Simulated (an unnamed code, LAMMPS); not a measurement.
# Hybrid functionals on glassy 58ZnO-42GeO2 (mol %) (104 atoms), part 3 of 3

Wanted: a ladder of functionals for glassy 58ZnO-42GeO2 (mol %) (104 atoms) at one geometry.

unnamed code; Kohn-Sham DFT, PBE, PAW (set soft_2), plane waves.

The cell: 25 Zn, 18 Ge and 61 O. The quench rate of 200 K/ps is many orders above laboratory rates. The starting topology of bonds comes from the classical model. Only the Γ point is sampled, in a cell whose shortest periodic width is 11 Å.

So far. Step 7 (Functional PBEsol): Forces differ from the reference by 87 meV/Å r.m.s., 8.4 % of their size; the pressure by -4.8 GPa and the gap by -0.057 eV. Step 8 (Changed: scf.mixing.algorithm = "msr1" and …): Forces differ from the reference by 0.01 meV/Å r.m.s., 0.001 % of their size.

## Step 9: Cost against change

Differences are against the plane-wave reference (Kohn-Sham DFT, PBE, PAW (set soft_2), plane waves), whose r.m.s. force component is 1.04 eV/Å. Energies are set beside the reference only for runs with its functional, potentials and electron count. Times are for 4 threads of Intel Xeon 6975P-C (Granite Rapids), shared host. The reference's time includes grids, which some other runs skip.

```csv
run,"Δ force, r.m.s. (meV/Å)",share of r.m.s. force (%),Δ energy (meV/atom),Δ pressure (GPa),Δ gap (eV),cycles,time,host memory (GiB)
reference,-,-,-,-,-,10,27 s,2.5
functional HSE06,221,21.3,-,-5.15,1.60,23,6.1 min,6.7
functional r2SCAN (500 eV),153,14.7,-,-5.75,0.439,12,46 s,4.9
functional LDA,188,18.1,-,-9.47,-0.106,11,22 s,2.3
functional PBEsol,87.0,8.39,-,-4.75,-0.0565,11,20 s,2.5
scf.mixing.algorithm = "msr1" and scf.mixing.beta = 0.1,0.01,0.001,0,0,0,11,18 s,2.5
```

## Step 10: The reference in detail

The comparisons rest on this run, so its electronic structure is set out here.

Neighbours are counted within 2.38 Å (O-Zn), 2.27 Å (O-Ge).

Length of the force by element and coordination:

```
element  coordination  atoms  mean length of the force (eV/Å)  spread  least  most
     Ge           all     18                             1.91   0.828  0.974   4.2
     Ge             4     17                             1.91   0.852  0.974   4.2
     Ge             5      1                             1.90       0   1.90  1.90
      O           all     61                             1.74   0.832  0.374  3.87
      O             2     17                             2.02   0.905  0.628  3.87
      O             3     38                             1.62   0.812  0.374  3.73
      O             4      6                             1.65   0.484  0.932  2.32
     Zn           all     25                             1.04   0.448  0.202  1.83
     Zn             3      1                             1.47       0   1.47  1.47
     Zn             4     24                             1.02   0.448  0.202  1.83
```

Löwdin charges by element and coordination (they lack the spilled electrons, 0.062 e an atom on average):

```csv
element,coordination,atoms,mean charge (e),spread,least,most
Ge,all,18,1.55,0.055,1.41,1.63
Ge,4,17,1.56,0.0441,1.47,1.63
Ge,5,1,1.41,0,1.41,1.41
O,all,61,-0.953,0.122,-1.25,-0.750
O,2,17,-0.816,0.0675,-0.972,-0.750
O,3,38,-0.992,0.0843,-1.24,-0.804
O,4,6,-1.10,0.104,-1.25,-0.992
Zn,all,25,1.46,0.0168,1.44,1.50
Zn,3,1,1.44,0,1.44,1.44
Zn,4,24,1.47,0.0162,1.44,1.50
```

Density of states as counts of states in windows of 1 eV (from the Fermi level), total and the larger projections:

```csv
from (eV),to (eV),total,O p,Zn d,Zn s
-10,-9,12.2,7.0,0.6,0.2
-9,-8,12.6,7.1,1.4,0.4
-8,-7,37.3,16.7,15.2,1.4
-7,-6,109.9,33.1,69.1,2.2
-6,-5,135.2,25.7,103.5,2.1
-5,-4,70.4,32.2,30.1,2.2
-4,-3,70.0,50.7,12.4,1.4
-3,-2,81.3,68.6,8.7,0.6
-2,-1,62.7,54.4,5.8,0.4
-1,0,18.5,16.7,1.2,0.1
0,1,2.0,0.2,0.0,0.9
1,2,2.0,0.4,0.0,0.9
2,3,10.4,2.3,0.1,3.5
3,4,17.1,3.5,0.1,5.1
4,5,21.2,4.0,0.1,6.0
```

The curve was stored every 0.10 eV, coarse against its broadening of 0.08 eV, so these counts are rough.

Between -26 and -10 eV lie 308 more states.

The levels nearest the highest filled one (over half full), pooled over k-points and spins:

```
level less the highest filled one (eV)  occupation
                                -0.450           2
                                -0.370           2
                                -0.322           2
                                -0.256           2
                                -0.112           2
                                     0           2
                                 0.831       0.001
                                  2.19           0
                                  2.62           0
                                  2.87           0
                                  2.99           0
                                  3.19           0
```

Electrostatic potential energy in the bc plane at fractional x = 0.125, with atoms of Zn and Ge and O within 0.2 Å of it. With pseudopotentials it is smooth inside the atoms' cores, unlike the true potential.

Ten even steps from '_' (-32 eV) to '@' (11 eV), each cell a mean:
```
@@@@%%##++==++##@@%%++++**::______::##@@@@@@@@@@@@@@@@@@@@@@@@@@
@@@@@@@@%%%%%%%%@@@@@@@@##--______--##@@@@@@@@@@@@@@@@@@@@@@@@@@
@@@@@@@@@@%%%%%%%%%%@@@@%%**----==**%%@@@@@@@@@@@@@@@@@@@@@@@@@@
@@@@@@@@@@%%##++==**%%%%==::==##%%%%@@@@@@@@@@@@@@@@@@@@@@@@@@@@
@@@@@@@@@@%%++--::++%%##..__::%%@@@@@@@@@@@@@@@@@@@@@@@@@@@@@@@@
@@@@@@@@%%%%##++==**%%%%**++##%%@@@@@@@@@@@@@@@@@@%%##**##%%@@@@
@@@@@@%%%%%%%%%%%%%%@@@@@@@@@@@@@@@@@@@@@@@@@@@@%%**--::--**%%@@
@@%%##==--==##%%@@@@@@@@@@@@@@@@@@@@@@@@@@@@@@@@%%++::..::++%%@@
@@##--______==%%@@@@@@@@@@@@@@@@@@@@@@@@@@@@@@@@@@##++==++##%%@@
@@##--______==%%@@@@@@@@@@%%++==##@@@@%%@@@@@@@@@@@@%%%%%%@@@@@@
@@%%**==::==##%%@@%%%%%%%%++____::##******%%@@@@@@@@@@@@@@@@@@@@
@@@@@@%%%%%%@@%%##++--==****....--**--::--**%%@@@@@@@@@@@@@@@@@@
@@@@@@@@@@@@@@%%++..____--##%%%%%%**--::--**%%@@@@@@@@@@@@@@@@@@
@@@@@@@@@@@@@@%%++..____--##@@@@@@%%##**==--++@@@@@@@@@@@@@@@@@@
@@@@@@%%%%@@@@%%##++--==**%%@@@@@@@@@@**______##@@@@@@@@@@@@@@@@
@@@@%%%%##%%%%@@@@%%%%%%@@@@@@@@@@@@@@%%--__::##@@@@@@@@@@@@@@@@
@@%%##****##%%@@@@@@%%**##@@@@@@@@@@@@@@@@%%####%%%%@@@@@@@@@@@@
@@##==++##%%%%@@@@@@%%**##@@@@@@@@@@@@@@@@%%######%%%%%%@@@@@@@@
@@%%####%%%%@@@@@@@@%%%%%%@@@@@@@@@@@@@@@@%%%%####==..::**@@@@@@
@@@@@@@@@@@@@@@@@@@@%%%%%%@@@@@@@@@@@@@@@@@@@@%%%%::____--%%@@@@
@@@@@@@@@@%%@@@@@@@@@@@@@@@@@@@@@@@@@@@@@@@@@@@@@@**----##@@@@%%
@@@@%%%%**++**%%@@@@####@@@@@@@@@@@@@@@@@@@@@@@@@@@@@@@@@@@@@@@@
@@@@%%++::..::**%%==____==%%######%%@@@@@@@@@@@@@@@@@@@@@@@@@@@@
@@%%%%++..__::++%%--____::++--::--**%%@@@@@@@@@@@@@@@@@@@@@@@@@@
```
Columns run along b (11.3 Å; values clipped at the 3rd and 97th percentile), rows up along c (11.3 Å). Atoms in or near the plane, at fractional coordinates: Zn at (0.13, 0.61), Zn at (0.33, 0.45), Ge at (0.47, 0.95), O at (0.47, 0.54), O at (0.66, 0.38), O at (0.34, 0.03), O at (0.83, 0.18).

Valence density in the bc plane at fractional x = 0.125, with atoms of Zn and Ge and O within 0.2 Å of it. It is the smooth field of the valence electrons, not physical close to the nuclei.

Values in e/Å³, 13 rows by 16 columns, each cell a mean:
```
 0  0  0  0  0  1  1 19  5  0  0  0  0  0  0  0
 0  0  0  0  0  0  1  1  0  0  0  0  0  0  0  0
 0  0  0  1  1  1  3  1  0  0  0  0  0  0  0  0
 0  0  0  0  0  0  0  0  0  0  0  0  0  2  1  0
 0  4 11  1  0  0  0  0  0  0  0  0  0  1  1  0
 0  2  6  0  0  0  1  4  1  0  0  0  0  0  0  0
 0  0  0  0  2  7  1  2  1  1  1  0  0  0  0  0
 0  0  0  0  2  9  1  0  0  1  3  2  0  0  0  0
 0  0  0  0  0  1  0  0  0  0  3  2  0  0  0  0
 1  1  0  0  0  1  1  0  0  0  0  0  0  1  0  0
 0  0  0  0  0  0  0  0  0  0  0  0  2  5  1  0
 0  0  0  0  0  1  0  0  0  0  0  0  0  1  0  0
 0  0  3  1  1  5  2  1  0  0  0  0  0  0  0  0
```
Columns run along b (11.3 Å), rows up along c (11.3 Å). Atoms in or near the plane, at fractional coordinates: Zn at (0.13, 0.61), Zn at (0.33, 0.45), Ge at (0.47, 0.95), O at (0.47, 0.54), O at (0.66, 0.38), O at (0.34, 0.03), O at (0.83, 0.18).

Mean Löwdin charges: Ge +1.55, O -0.95, Zn +1.46 e (they miss 0.70 % of the electrons, so they add up to more than the cell's charge). The largest share in the top eV of filled states is O p (90 % of the projected weight), and in the lowest eV of empty states Zn s (48 % of the projected weight).

## Step 11: Structure statistics

Bonds and neighbours are counted at the geometry of the runs.

Density 4.52 g/cm³, 13.84 Å³ an atom.

g(r), total and by pair (bins of 0.2 Å):

```
r (Å)  total   O-O  O-Zn  O-Ge  Zn-Zn  Zn-Ge  Ge-Ge
 1.60   0.60  0.00  0.00  2.98   0.00   0.00   0.00
 1.80   2.08  0.00  0.54  9.48   0.00   0.00   0.00
 2.00   2.04  0.00  7.13  0.14   0.00   0.00   0.00
 2.20   0.43  0.00  1.52  0.00   0.00   0.00   0.00
 2.40   0.07  0.05  0.19  0.00   0.00   0.00   0.00
 2.60   0.61  1.25  0.27  0.00   1.61   0.18   0.00
 2.80   1.30  3.04  0.29  0.06   2.10   0.47   0.00
 3.00   1.00  1.84  0.33  0.17   1.43   1.81   0.37
 3.20   1.02  1.25  0.36  0.41   1.46   3.09   2.04
 3.40   1.06  1.15  0.80  0.40   1.92   1.91   3.06
 3.60   1.12  1.21  0.86  1.00   1.40   2.17   0.00
 3.80   0.82  0.58  1.12  0.97   0.88   0.62   0.25
 4.00   0.91  0.60  1.23  1.37   0.35   0.48   0.88
 4.20   1.10  0.61  1.60  1.57   0.73   0.72   0.58
 4.40   1.12  0.52  1.42  2.10   0.66   0.72   0.70
 4.60   1.20  0.77  1.63  1.41   0.95   1.07   1.33
 4.80   1.03  0.97  1.23  1.06   0.47   0.88   1.06
 5.00   1.00  1.31  0.78  0.88   0.74   0.60   1.83
 5.20   0.90  1.15  0.66  0.69   1.02   1.09   1.05
 5.40   0.98  1.30  0.68  0.63   1.13   1.35   0.95
```

Bonds by pair of elements; cutoffs follow the first minimum of g(r), held within bounds set by covalent radii, and pairs that aren't listed don't count as bonded:

| pair A-B | cutoff (Å) | bonds | mean length (Å) | spread (Å) | shortest (Å) | B about A | A about B |
| --- | --- | --- | --- | --- | --- | --- | --- |
| O-Zn | 2.38 | 99 | 2.01 | 0.091 | 1.84 | 1.62 | 3.96 |
| O-Ge | 2.27 | 73 | 1.74 | 0.054 | 1.63 | 1.20 | 4.06 |

How many atoms have how many bonded neighbours:

| element | mean | 2 | 3 | 4 | 5 |
| --- | --- | --- | --- | --- | --- |
| Ge | 4.06 | 0 | 0 | 17 | 1 |
| O | 2.82 | 17 | 38 | 6 | 0 |
| Zn | 3.96 | 0 | 1 | 24 | 0 |

Oxygen atoms by the number of network formers (Si, P, Ge, B, Al, As, Ga) bound to them:

```csv
network formers bound to O,O atoms,per cent
0,5,8.2
1,39,63.9
2,17,27.9
```

Network units: each former by its oxygen neighbours and how many of them bridge to another former:

```csv
former,O neighbours,bridging O,atoms
Ge,4,1,5
Ge,4,2,9
Ge,4,3,2
Ge,4,4,1
Ge,5,1,1
```

Rings of the network by King's shortest-path rule, up to 12 atoms, one path for each pair of neighbours; H, halogens, alkali and alkaline-earth atoms are left out, and the last column divides by all other atoms, bonded or not:

```csv
ring size (atoms),rings,per network atom
4,16,0.154
6,26,0.25
8,59,0.567
10,37,0.356
12,8,0.077
```

First main peaks of g(r), for some of the pairs, lie near 2.8 Å (O-O), 2.0 Å (O-Zn), 1.7 Å (O-Ge), 3.2 Å (Zn-Ge) and 3.4 Å (Ge-Ge). Counting bonds as in the table, 94 % of Ge atoms have 4, 62 % of O atoms have 3 and 96 % of Zn atoms have 4 bonded neighbours. Counting bonds to Ge alone, not to Zn, 28 % of the oxygens join two of these atoms and 64 % one; 8 % join none. The commonest Ge unit has 4 oxygens, 2 of them shared with other formers (9 of 18 atoms). Rings of 8 atoms are the most common (40 % of those counted); sizes run from 4 to 12, where the search stops.

The surroundings of O75, which has 4 bonded neighbours where the commonest count for O is 3, nearest first, numbered as they follow in the input and with coordinates relative to it.

```csv
atom,x,y,z,distance (Å),bonds,Löwdin charge (e),Fx,Fy,Fz (eV/Å)
O75,0.00,0.00,0.00,0.00,4,-1.25,-1.44,0.05,-0.91
Zn13,1.23,-0.82,1.10,1.84,4,1.48,0.33,-1.16,-0.24
Zn24,1.09,1.38,-0.77,1.92,4,1.44,-0.14,0.61,-0.66
Zn8,-1.85,0.47,0.42,1.96,4,1.44,-0.08,-0.46,-0.20
Zn15,-0.97,-0.37,-1.86,2.13,4,1.44,0.69,-1.62,-0.53
O63,-2.40,0.85,-1.49,2.95,3,-1.01,0.19,-0.10,0.31
O92,2.63,0.24,-1.43,3.01,3,-1.00,0.10,0.93,0.94
O103,2.63,0.46,1.41,3.02,3,-1.24,0.64,0.30,-0.02
```

The column of bonds counts only the pairs O-Zn within 2.38 Å, O-Ge within 2.27 Å; other neighbours, such as metal atoms beside each other in a compound, aren't counted, and periodic images can show an atom twice.

## Step 12: Summary of results

| Quantity | Value |
| --- | --- |
| free energy per atom | -1873.8853 eV/atom |
| pressure | 6.824 GPa |
| r.m.s. force component | 1.038 eV/Å |
| gap (highest filled to lowest empty level) | 0.8311 eV |
| wall time of the 6 DFT runs | 8.3 min |

In words: In order of size, the gap is 0.725 eV (LDA), 0.775 eV (PBEsol), 0.831 eV (PBE), 1.27 eV (r2SCAN) and 2.44 eV (HSE06). Among the changes of functional, dispersion, potentials or spin set against this reference, functional HSE06 moves the forces most, by 221 meV/Å r.m.s. (21 %). The gap changes by +1.60 eV with HSE06.

Between filled and empty levels lie 0.831 eV (at Γ alone); a semilocal functional tends to put such gaps too low. In a disordered cell it changes from sample to sample, and tail or defect levels can set it. Counting bonds as in the table, 94 % of Ge atoms have 4, 62 % of O atoms have 3 and 96 % of Zn atoms have 4 bonded neighbours.

**Limits.** The force components of 1.0 eV/Å r.m.s. reflect the temperature of the frame as well as the gap between the generating potential and DFT. The pressure of 6.8 GPa is that of one thermal frame, in which the classical model's bond lengths enter as well as the volume, without the kinetic term.

[Logs are printed without paths, hosts, clocks, repeated set-up lines and the standing remarks that a program may print on its own settings, such as how far it seeks lower states.]

[Hosts, paths, dates, database ids (printed as entryN), source tags and the programs' standing remarks are cut or masked in the printed files.]
